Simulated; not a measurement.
Records of electronic-structure calculations.

## Rh in Ru(0001), 2x2: scattering by a point defect

The cell holds 64 atoms: 63 Ru and 1 Rh. Cell: a = 5.412 Å, b = 5.412 Å, c = 34.255 Å, α = 90.0°, β = 90.0°, γ = 120.0°. It derives from Ru. Regions: lead, 40 atoms (40 Ru); scattering region, 24 atoms (23 Ru and 1 Rh). The structure is stacked along c, and the current runs across the ab planes.

- method: plane-wave DFT, PBE, PAW files; relaxation with the lead's layers held; PAW set soft_1 (and 2 further levels or steps)
- program: unnamed code
- settings of one run: cutoff 420 eV, 5×5×1 k-mesh, Fermi-Dirac occupations, smearing width 0.1 eV, face Ru(0001), defect Rh, site substitutional, lateral cell 2x2, PAW set soft 1
- cost: 3 runs, 21 min in all on 4 threads of Arm Neoverse V1, shared host (the runs of this entry)
- notes: This run has no spin polarisation although its electron count is odd. The program’s warnings: symmetry narrowed by constraints.
- share of channels that pass, rigid: 0.914
- area resistance, rigid: 0.0518 fΩ m²
- resistivity per at.% from the area resistance, times 3/4, rigid: 0.726 µΩ cm
- share of channels that pass, relaxed: 0.912
- area resistance, relaxed: 0.0575 fΩ m²
- resistivity per at.% from the area resistance, times 3/4, relaxed: 0.805 µΩ cm

The plane of defects adds 0.057 fΩ m². Scaled to one atomic per cent that is 1.1 µΩ cm as it stands and 0.81 with the factor 3/4 for isotropic scattering on a spherical Fermi surface. These are rough estimates of the dilute value, not bounds. One Rh in each 2x2 cell reflects 8.8 % of the lead's channels.

[Hosts, paths, dates, database ids (printed as entryN), source tags and the programs' standing remarks are cut or masked in the printed files.]
